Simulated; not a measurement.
# O on W(100): change of the work function

Aim: the work function of W(100) at several coverages of O (hollow site), and the dipole that each adsorbate carries.

Method: plane-wave DFT, PBE, built-in PAW.

Report form: the programs' logs are mostly left out.

### Step 1. The starting structure

The cell holds 5 atoms: 5 W. Cell: a = 3.160 Å, b = 3.160 Å, c = 24.320 Å, α = 90.0°, β = 90.0°, γ = 90.0°. Vacuum lies along c.

### Step 2. The clean slab

The bare slab comes first, as the zero from which every change is counted. The two lowest layers are held at bulk places and the upper ones relax. The dipole correction removes the false field that a one-sided slab makes across the periodic vacuum, so each face gets a flat vacuum level of its own.

File input.yaml:

```yaml
crystal:
  lattice:
    - [3.16, 0.0, 0.0]
    - [0.0, 3.16, 0.0]
    - [0.0, 0.0, 24.32]
  atoms:
    - { symbol: W, position: [0.0, 0.0, 0.3700657895] }
    - { symbol: W, position: [0.5, 0.5, 0.4350328947] }
    - { symbol: W, position: [0.0, 0.0, 0.5] }
    - { symbol: W, position: [0.5, 0.5, 0.5649671053] }
    - { symbol: W, position: [0.0, 0.0, 0.6299342105] }
kpoints:
  mp_grid: { grid: [12, 12, 1] }
hamiltonian:
  xc: pbe
scf:
  occupations: { method: fermi_dirac, width: 0.1 }
  convergence: { dr2_threshold: 1.0e-08 }
efield:
  axis: 3
  dipole_correction: true
  ramp_position: 0.97
  ramp_width: 0.06
relax:
  f_tol: 0.02
  max_steps: 60
  constraints: [{ sites: [0, 1] }]
output:
  write_potential: true
  write_density: true
  volumetric_format: npy
```

Run with:

```bash
$ dft run input.yaml --threads 4 --pin off --max-ram 16384MiB --backend cpu --events-out ev --progress --plain --runs-dir out
```

Elapsed: 29 s, on 4 threads of Arm Neoverse V1, shared host; peak memory 0.63 GiB.

Step by step:

| step | energy less that of the first step (eV) | largest force component (eV/Å) |
| --- | --- | --- |
| 1 | 0.0000 | 1.5923 |
| 2 | 0.2389 | 2.9711 |
| 3 | -0.1112 | 0.2016 |
| 4 | -0.1130 | 0.0101 |

Relaxation step 2 was tried and not accepted.

The run keeps the 8 symmetry operations that it works with, so distortions that break them were not tested.

The atoms that moved most (Å):

| atom | dx | dy | dz | length |
| --- | --- | --- | --- | --- |
| W5 | 0.000 | 0.000 | -0.086 | 0.086 |
| W4 | 0.000 | 0.000 | 0.064 | 0.064 |

The relaxed structure:

```xyz
5
Lattice="3.1600 0.0000 0.0000 0.0000 3.1600 0.0000 0.0000 0.0000 24.3200" Properties=species:S:1:pos:R:3
W     0.0000    0.0000    9.0000
W     1.5800    1.5800   10.5800
W     0.0000    0.0000   12.1592
W     1.5800    1.5800   13.8038
W     0.0000    0.0000   15.2342
```

This step gave:

```yaml
energy_at_zero_smearing: -51918.9390 eV
work_function_upper_face: 4.140 eV
work_function_lower_face: 4.251 eV
dipole_along_the_normal: 0.006111 e·Å
step_between_the_vacuum_levels: -0.1107 eV
```

Running mean over 1.58 Å of the planar mean; the ramp of the sawtooth is left out. The electron's electrostatic potential energy less the Fermi level by z:

| z (Å) | electron's electrostatic potential energy less the Fermi level (eV) |
| --- | --- |
| 3.0 | 4.25 |
| 3.5 | 4.25 |
| 4.0 | 4.25 |
| 4.5 | 4.25 |
| 5.0 | 4.24 |
| 5.5 | 4.22 |
| 6.0 | 4.16 |
| 6.5 | 3.97 |
| 7.0 | 3.41 |
| 7.5 | 1.68 |
| 8.0 | -2.58 |
| 8.5 | -8.00 |
| 9.0 | -11.3 |
| 9.5 | -12.2 |
| 10.0 | -12.4 |
| 10.5 | -12.5 |
| 11.0 | -12.6 |
| 11.5 | -12.7 |
| 12.0 | -12.6 |
| 12.5 | -12.2 |
| 13.0 | -12.0 |
| 13.5 | -12.4 |
| 14.0 | -13.4 |
| 14.5 | -13.9 |
| 15.0 | -13.0 |
| 15.5 | -10.2 |
| 16.0 | -5.21 |
| 16.5 | -0.0115 |
| 17.0 | 2.77 |
| 17.5 | 3.68 |
| 18.0 | 3.99 |
| 18.5 | 4.09 |
| 19.0 | 4.12 |
| 19.5 | 4.13 |
| 20.0 | 4.14 |
| 20.5 | 4.14 |
| 21.0 | 4.14 |

The relaxation took 4 steps and lowered the energy by 0.11 eV; the largest force on the free atoms ends at 0.010 eV/Å.

The work function of the upper face is 4.14 eV.

### Step 3. Adsorbate added, k-mesh 4×4×1, coverage 0.111 ML

System of this step: W45O (O/W(100)). The cell holds 46 atoms: 45 W and 1 O. Cell: a = 9.480 Å, b = 9.480 Å, c = 24.957 Å, α = 90.0°, β = 90.0°, γ = 90.0°. Vacuum lies along c.

The clean slab as it ended is repeated in the plane and the adsorbate is set on one face; the cell's size fixes the coverage, and the k-mesh shrinks with it to keep the sampling density about even. Adsorbate and upper layers relax, since the dipole depends on the height.

File input.yaml:

```yaml
crystal:
  lattice:
    - [9.48, 0.0, 0.0]
    - [0.0, 9.48, 0.0]
    - [0.0, 0.0, 24.9568283237]
  atoms:
    - { symbol: W, position: [0.0, 0.0, 0.3606227475] }
    - { symbol: W, position: [0.1666666667, 0.1666666667, 0.4239320743] }
    - { symbol: W, position: [0.0, 0.0, 0.4872080862] }
    - { symbol: W, position: [0.1666666667, 0.1666666667, 0.5531065786] }
    - { symbol: W, position: [0.0, 0.0, 0.6104223711] }
    - { symbol: W, position: [0.0, 0.3333333333, 0.3606227475] }
    - { symbol: W, position: [0.1666666667, 0.5, 0.4239320743] }
    - { symbol: W, position: [0.0, 0.3333333333, 0.4872080862] }
[... 34 atom lines left out ...]
    - { symbol: W, position: [0.6666666667, 0.6666666667, 0.4872080862] }
    - { symbol: W, position: [0.8333333333, 0.8333333333, 0.5531065786] }
    - { symbol: W, position: [0.6666666667, 0.6666666667, 0.6104223711] }
    - { symbol: O, position: [0.1666666667, 0.1666666667, 0.6393772525] }
kpoints:
  mp_grid: { grid: [4, 4, 1] }
hamiltonian:
  xc: pbe
scf:
  occupations: { method: fermi_dirac, width: 0.1 }
  convergence: { dr2_threshold: 1.0e-08 }
efield:
  axis: 3
  dipole_correction: true
  ramp_position: 0.97
  ramp_width: 0.06
relax:
  f_tol: 0.02
  max_steps: 60
  constraints:
    - { sites: [0, 1, 5, 6, 10, 11, 15, 16, 20, 21, 25, 26, 30, 31, 35, 36, 40, 41] }
output:
  write_potential: true
  write_density: true
  volumetric_format: npy
```

Run time: 43 min. Hardware: 4 threads; peak memory 12 GiB.

Relaxation path:

| step | energy less that of the first step (eV) | largest force component (eV/Å) |
| --- | --- | --- |
| 1 | 0.0000 | 1.5451 |
| 2 | -0.0580 | 1.1935 |
| 3 | -0.1667 | 0.2722 |
| 4 | -0.2138 | 0.2864 |
| 5 | -0.1629 | 1.6089 |
| 6 | -0.3209 | 0.2606 |
| 7 | -0.3631 | 0.1015 |
| 8 | -0.3616 | 0.1161 |
| 9 | -0.3677 | 0.0258 |
| 10 | -0.3680 | 0.0038 |

Relaxation steps 5, 8 were tried and not accepted.

Forces are held to the 8 operations that the run works with; a distortion that breaks them can't arise in this run.

The atoms that moved most (Å):

| atom | dx | dy | dz | length |
| --- | --- | --- | --- | --- |
| W30 | 0.268 | 0.000 | 0.041 | 0.272 |
| W40 | 0.000 | 0.268 | 0.041 | 0.272 |
| W35 | 0.000 | -0.268 | 0.041 | 0.272 |
| W15 | -0.268 | 0.000 | 0.041 | 0.272 |
| W45 | 0.000 | 0.000 | 0.103 | 0.103 |
| W4 | 0.000 | 0.000 | -0.080 | 0.080 |
| W5 | 0.054 | 0.054 | 0.015 | 0.078 |
| W10 | 0.054 | -0.054 | 0.015 | 0.078 |

Numbers from this step:

* energy at zero smearing: -467839.3641 eV
* work function, upper face: 4.106 eV
* work function, lower face: 4.249 eV
* dipole along the normal: 0.07109 e·Å
* step between the vacuum levels: -0.1431 eV

Running mean over 1.58 Å of the planar mean; the ramp of the sawtooth is left out. The electron's electrostatic potential energy less the Fermi level by z:

z (Å), electron's electrostatic potential energy less the Fermi level (eV) and a bar from the least value:
```
        4        4.2 ##############################
        5        4.2 ##############################
        6        4.2 ##############################
        7        3.4 #############################
        8       -2.6 ##################
        9      -11.3 ###
       10      -12.3 #
       11      -12.6 #
       12      -12.6 #
       13      -12.2 ##
       14      -13.1 
       15      -13.0 
       16       -6.1 ############
       17        2.5 ###########################
       18        4.0 #############################
       19        4.1 ##############################
       20        4.1 ##############################
       21        4.1 ##############################
```

The relaxation took 10 steps and lowered the energy by 0.37 eV; the largest force on the free atoms ends at 0.0038 eV/Å.

The covered face has 4.11 eV, -0.03 eV against the clean one; the bare back face has moved by -0.00 eV, a measure of how thin the slab is.

### Step 4. The covered slab, k-mesh 6×6×1, coverage 0.25 ML

System of this step: W20O (O/W(100)). The cell holds 21 atoms: 20 W and 1 O. Cell: a = 6.320 Å, b = 6.320 Å, c = 24.957 Å, α = 90.0°, β = 90.0°, γ = 90.0°. Vacuum lies along c.

Another coverage, to see how the dipoles act on each other as their distance changes.

File input.yaml:

```yaml
crystal:
  lattice:
    - [6.32, 0.0, 0.0]
    - [0.0, 6.32, 0.0]
    - [0.0, 0.0, 24.9568283237]
  atoms:
    - { symbol: W, position: [0.0, 0.0, 0.3606227475] }
    - { symbol: W, position: [0.25, 0.25, 0.4239320743] }
    - { symbol: W, position: [0.0, 0.0, 0.4872080862] }
    - { symbol: W, position: [0.25, 0.25, 0.5531065786] }
    - { symbol: W, position: [0.0, 0.0, 0.6104223711] }
    - { symbol: W, position: [0.0, 0.5, 0.3606227475] }
    - { symbol: W, position: [0.25, 0.75, 0.4239320743] }
    - { symbol: W, position: [0.0, 0.5, 0.4872080862] }
    - { symbol: W, position: [0.25, 0.75, 0.5531065786] }
    - { symbol: W, position: [0.0, 0.5, 0.6104223711] }
    - { symbol: W, position: [0.5, 0.0, 0.3606227475] }
    - { symbol: W, position: [0.75, 0.25, 0.4239320743] }
    - { symbol: W, position: [0.5, 0.0, 0.4872080862] }
    - { symbol: W, position: [0.75, 0.25, 0.5531065786] }
    - { symbol: W, position: [0.5, 0.0, 0.6104223711] }
    - { symbol: W, position: [0.5, 0.5, 0.3606227475] }
    - { symbol: W, position: [0.75, 0.75, 0.4239320743] }
    - { symbol: W, position: [0.5, 0.5, 0.4872080862] }
    - { symbol: W, position: [0.75, 0.75, 0.5531065786] }
    - { symbol: W, position: [0.5, 0.5, 0.6104223711] }
    - { symbol: O, position: [0.25, 0.25, 0.6393772525] }
kpoints:
  mp_grid: { grid: [6, 6, 1] }
hamiltonian:
  xc: pbe
scf:
  occupations: { method: fermi_dirac, width: 0.1 }
  convergence: { dr2_threshold: 1.0e-08 }
efield:
  axis: 3
  dipole_correction: true
  ramp_position: 0.97
  ramp_width: 0.06
relax:
  f_tol: 0.02
  max_steps: 60
  constraints: [{ sites: [0, 1, 5, 6, 10, 11, 15, 16] }]
output:
  dos: { projected: true, e_range: [-8, 4] }
  write_potential: true
  write_density: true
  volumetric_format: npy
  elf: true
```

Wall time 5.2 min (4 threads); peak memory 4.1 GiB; 20 min of CPU time.

Step by step:

| step | energy less that of the first step (eV) | largest force component (eV/Å) |
| --- | --- | --- |
| 1 | 0.0000 | 1.6124 |
| 2 | -0.0154 | 1.0448 |
| 3 | -0.1040 | 0.0870 |
| 4 | -0.1044 | 0.0124 |

Forces are held to the 8 operations that the run works with; a distortion that breaks them can't arise in this run.

The atoms that moved most (Å):

| atom | dx | dy | dz | length |
| --- | --- | --- | --- | --- |
| W4 | 0.000 | 0.000 | -0.085 | 0.085 |
| O21 | 0.000 | 0.000 | -0.061 | 0.061 |
| W5 | 0.002 | 0.002 | 0.033 | 0.033 |
| W10 | 0.002 | -0.002 | 0.033 | 0.033 |
| W15 | -0.002 | 0.002 | 0.033 | 0.033 |
| W20 | -0.002 | -0.002 | 0.033 | 0.033 |
| W19 | 0.000 | 0.000 | 0.012 | 0.012 |
| W18 | 0.007 | 0.007 | 0.004 | 0.011 |

The relaxed structure:

```xyz
21
Lattice="6.3200 0.0000 0.0000 0.0000 6.3200 0.0000 0.0000 0.0000 24.9568" Properties=species:S:1:pos:R:3
W     0.0000    0.0000    9.0000
W     1.5800    1.5800   10.5800
W    -0.0071   -0.0071   12.1632
W     1.5800    1.5800   13.7193
W     0.0018    0.0018   15.2669
W     0.0000    3.1600    9.0000
W     1.5800    4.7400   10.5800
W    -0.0071    3.1671   12.1632
W     1.5800    4.7400   13.8070
W     0.0018    3.1582   15.2669
W     3.1600    0.0000    9.0000
W     4.7400    1.5800   10.5800
W     3.1671   -0.0071   12.1632
W     4.7400    1.5800   13.8070
W     3.1582    0.0018   15.2669
W     3.1600    3.1600    9.0000
W     4.7400    4.7400   10.5800
W     3.1671    3.1671   12.1632
W     4.7400    4.7400   13.8161
W     3.1582    3.1582   15.2669
O     1.5800    1.5800   15.8958
```

This step gave:

- energy at zero smearing: -208244.4591 eV
- work function, upper face: 3.906 eV
- work function, lower face: 4.261 eV
- dipole along the normal: 0.07846 e·Å
- step between the vacuum levels: -0.3555 eV

The density of states has structure finer than the step of the table below, so its rows give means over 0.5 eV, whole bins alone (the curve runs from -8 to 1.98 eV). Peaks (eV: height): -3.70: 41.0, -3.13: 47.1, -2.86: 48.5, 0.75: 46.6, 0.90: 44.7, 1.29: 40.6, 1.89: 49.9.

Table of density of states by energy, zero at the Fermi level; means over each step:

energy (eV), density of states (states/eV a cell) and a bar:
```
     -7.5        2.7 
     -7.0        9.6 ########
     -6.5        4.6 ##
     -6.0        7.6 ######
     -5.5        9.9 ########
     -5.0       13.1 ############
     -4.5       12.8 ############
     -4.0       23.1 ########################
     -3.5       17.7 ##################
     -3.0       28.3 ##############################
     -2.5       27.0 ############################
     -2.0       23.8 #########################
     -1.5       19.5 ####################
     -1.0       14.0 #############
     -0.5       20.6 #####################
      0.0       19.6 ####################
      0.5       16.9 #################
      1.0       25.4 ###########################
      1.5       26.9 ############################
```

Projected DOS per atom over height of the atomic layer and energy from the Fermi level. Layers: W4 W4 W4 W4 W4 O from below.

Ten even steps from '_' (0.02 states/eV) to '@' (3.29 states/eV), each cell a mean:
```
==------==__
++::--::==__
--..::..++__
==..::..::__
**....__--__
++......==__
::..__..--__
--::::::::__
------::--__
==--==----__
--==--==::__
..----==--__
..--::==--::
--==----::__
..::::....__
__::--::____
__..::..____
__......__::
__________--
________..@@
__________##
____________
```
Columns: height of the atomic layer (Å) from 9 to 15.9 (not evenly spaced); rows upwards: energy from the Fermi level (eV) from -7.96 to 1.95.

Valence density in the ca plane at fractional y = 0.250, with atoms of W and O within 0.2 Å of it. It is the smooth field of the valence electrons, not physical close to the nuclei.

Values in e/Å³, 9 rows by 16 columns, each cell a mean:
```
0.1 0.2 0.4 0.5 0.3 0.3 0.5 0.3 0.1 0.0 0.0 0.0 0.0 0.0 0.0 0.0
0.0 0.2 1.7 3.5 0.4 1.0 3.9 0.7 0.1 0.0 0.0 0.0 0.0 0.0 0.0 0.0
0.0 0.2 2.0 4.0 0.5 1.2 4.4 0.9 0.1 0.0 0.0 0.0 0.0 0.0 0.0 0.0
0.1 0.2 0.5 0.9 0.3 0.4 0.9 0.4 0.1 0.0 0.0 0.0 0.0 0.0 0.0 0.0
0.1 0.2 0.3 0.3 0.3 0.3 0.3 0.3 0.2 0.0 0.0 0.0 0.0 0.0 0.0 0.0
0.1 0.2 0.8 1.7 0.3 0.7 1.8 0.5 1.0 0.2 0.0 0.0 0.0 0.0 0.0 0.0
0.0 0.1 2.3 4.4 0.5 1.7 4.6 1.2 5.0 0.6 0.0 0.0 0.0 0.0 0.0 0.0
0.1 0.2 1.2 2.5 0.4 0.9 2.7 0.6 1.7 0.2 0.0 0.0 0.0 0.0 0.0 0.0
0.1 0.2 0.3 0.3 0.3 0.3 0.3 0.3 0.2 0.0 0.0 0.0 0.0 0.0 0.0 0.0
```
Columns run along c (16.0 Å, from fractional 0.30 to 0.94 of the cell), rows up along a (6.3 Å). Atoms in or near the plane, at fractional coordinates: W at (0.42, 0.25), W at (0.55, 0.25), W at (0.42, 0.75), W at (0.55, 0.75), O at (0.64, 0.25).

Electrostatic potential energy in the ca plane at fractional y = 0.250, with atoms of W and O within 0.2 Å of it. With pseudopotentials it is smooth inside the atoms' cores, unlike the true potential.

Ten even steps from '0' (-58 eV) to '9' (9 eV), each cell a mean:
```
99999999889999999889999999999999999999999999
99999987667899987668999999999999999999999999
99999973114799863115899999999999999999999999
99999861001689840002799999999999999999999999
99999861001689850002799999999999999999999999
99999974114799863125899999999999999999999999
99999987667899987668999999999999999999999999
99999999889999999889999999999999999999999999
99999999999999999999999999999999999999999999
99999998788999988788999999999999999999999999
99999985336899874347898789999999999999999999
99999962002699841004874259999999999999999999
99999851001689730003762038999999999999999999
99999962002699841014884359999999999999999999
99999985346899874347898789999999999999999999
99999998888999988788999999999999999999999999
99999999999999999999999999999999999999999999
```
Columns run along c (16.0 Å, from fractional 0.30 to 0.94 of the cell; values clipped at the 3rd and 97th percentile), rows up along a (6.3 Å). Atoms in or near the plane, at fractional coordinates: W at (0.42, 0.25), W at (0.55, 0.25), W at (0.42, 0.75), W at (0.55, 0.75), O at (0.64, 0.25).

ELF in the ca plane at fractional y = 0.250, with atoms of W and O within 0.2 Å of it. It is the smooth field of the valence electrons, not physical close to the nuclei.

Ten even steps from '0' (0.00) to '9' (0.82), each cell a mean:
```
44455554224555553235655432100000000000000000
34455543333455533333566543210000000000000000
33445436776345337775345433211000000000000000
23344237347324247357234432211000000000000000
23344237447324247357234432211000000000000000
33445436776345337775355433211000000000000000
34455543333455533333566543210000000000000000
44455554224555553235555432100000000000000000
44445554345555554345433221000000000000000000
34445543123555542123323432100000000000000000
33455534664355435653247886300000000000000000
23445337667334257575278899510000000000000000
23444237237324256165287599620000000000000000
23445337667334257675279899510000000000000000
33455534554356435553247886200000000000000000
34445553223555542223323432100000000000000000
44445555445555554445433221000000000000000000
```
Columns run along c (16.0 Å, from fractional 0.30 to 0.94 of the cell), rows up along a (6.3 Å). Atoms in or near the plane, at fractional coordinates: W at (0.42, 0.25), W at (0.55, 0.25), W at (0.42, 0.75), W at (0.55, 0.75), O at (0.64, 0.25).

The relaxation took 4 steps and lowered the energy by 0.10 eV; the largest force on the free atoms ends at 0.012 eV/Å.

By hand: a sheet of dipoles makes a step −p/(ε₀A) in the electron's potential. With e/ε₀ = 180.95 V·Å, p = 0.07846 e·Å and A = 39.94 Å², that is −180.95 × (0.07846) / 39.94 = -0.355 eV, and the two vacuum levels of the run differ by -0.355 eV.

The covered face has 3.91 eV, -0.23 eV against the clean one; the bare back face has moved by +0.01 eV, a measure of how thin the slab is.

[end of part 1 of 2]

[Logs are printed without paths, hosts, clocks, repeated set-up lines and the standing remarks that a program may print on its own settings, such as how far it seeks lower states.]

[Hosts, paths, dates, database ids (printed as entryN), source tags and the programs' standing remarks are cut or masked in the printed files.]

[Maps of the electrostatic potential energy from the program leave out the sawtooth potential of an applied field or a dipole correction, so their vacuum need not be flat; planar profiles and work functions include it.]

[The density of states shown here was stored with 400 of the rows of the run's finer table, so its peaks can read low, often by over a quarter, or be missed, and its means over a window can be off by a tenth or more.]
